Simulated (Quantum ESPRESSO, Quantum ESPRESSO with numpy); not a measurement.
## InGa3N4 (ordered alloy, x = 0.75, cubic ordering, run in its primitive cell, cell built by hand): Seebeck coefficient, 300 K against p-type doping, fitted and tested on a withheld row

The structure was built from a prototype and need not be the compound's stable phase.

System: InGa3N4 (ordered alloy, x = 0.75, cubic ordering, run in its primitive cell, cell built by hand), 3 Ga, 1 In and 4 N in the cell, space group P-43m. Cell as run: a = 4.614, b = 4.614, c = 4.614 Å, angles 90.0, 90.0, 90.0°, 8 atoms.

Method: DFT PBEsol, scalar-relativistic, plane waves, GBRV ultrasoft pseudopotentials (Quantum ESPRESSO 7.5). Settings shared by all rows: cutoff 45 Ry. The valence top is 3-fold degenerate, so holes have several branches whose masses depend on direction. Spin–orbit coupling, left out here, would split a branch off, which lowers the hole density of states and the p-type Seebeck coefficient. Semilocal functionals usually give gaps that are too small, and light masses that are too light along with them. Spin–orbit coupling is left out, which can shift and split bands of the heavier elements.

Mean of the diagonal.

Results; the value marked ? is withheld:

```csv
p-type doping (cm⁻³),"Seebeck coefficient, 300 K (μV/K)"
1.000e17,872.0
1.000e18,673.6
3.000e18,?
1.000e19,475.5
3.000e19,381.5
1.000e20,280.2
3.000e20,192.2
1.000e21,105.3
```

Q: What Seebeck coefficient, 300 K should the row at p-type doping = 3.000e18 cm⁻³ hold? Fit a suitable law to the other rows.

**Law.** For a non-degenerate semiconductor the Seebeck coefficient moves by (k/e) ln 10 = 198 μV/K for each decade of carriers, a straight line in log10 n. Only rows with |S| over 200 μV/K (a picked bound, near the onset of degeneracy) and past any maximum of |S| are used. In symbols, S = c0 + c1 log10 n, with Seebeck coefficient, 300 K in μV/K.

**Fit.** Least squares on 5 rows: the means are 18.6954 for log10 n and 536.56 for the value; the sums about the means are Sxx = 5.76362 and Sxy = -1138.24. So c1 = Sxy/Sxx = -197.488 and c0 = 536.56 − c1 × 18.6954 = 4228.67.

| p-type doping (cm⁻³) | log10 n | computed | fit | computed − fit |
| --- | --- | --- | --- | --- |
| 1.000e17 | 17 | 872.0 | 871.37 | 0.63 |
| 1.000e18 | 18 | 673.6 | 673.89 | -0.29 |
| 1.000e19 | 19 | 475.5 | 476.40 | -0.90 |
| 3.000e19 | 19.477 | 381.5 | 382.20 | -0.70 |
| 1.000e20 | 20 | 280.2 | 278.91 | 1.29 |

The slope is -197 μV/K a decade, 100 % of the non-degenerate 198.

**Prediction.** At p-type doping = 3.000e18 cm⁻³, log10 n = 18.477, so the law predicts 579.68 μV/K. The computed value is 579.0 μV/K, 0.68 below the prediction (0.1 % of it). The row lies between fitted rows, so this is an interpolation. The miss is about equal to the rms residual of the fit, 0.83.

Wall times in the study that this comes from, which may hold more runs than are used here (Quantum ESPRESSO's pw.x, PBEsol, InGa3N4, 8 atoms, cutoff 45 Ry), all on 4 MPI ranks of Arm Neoverse V2, shared host:

| run | k-mesh | dense mesh | runs | wall time |
| --- | --- | --- | --- | --- |
| SCF | 4×4×4 | – | 1 | 15 s |
| cell relaxation | 6×6×6 | – | 1 | 2.2 min |
| SCF | 6×6×6 | – | 1 | 30 s |
| states at fixed density | 12×12×12 | 12×12×12 | 1 | 61 s |
| bands at fixed density | – | – | 2 | 38 s to 2 min each |

Each time is that of one step. Some steps read the files of earlier runs, which need not all be listed here.

[Launcher and loader lines and one remark on files are left out of these logs.]

[Logs are printed without paths, hosts, clocks, repeated set-up lines and the standing remarks that a program may print on its own settings, such as how far it seeks lower states.]

[Hosts, paths, dates, database ids (printed as entryN), source tags and the programs' standing remarks are cut or masked in the printed files.]
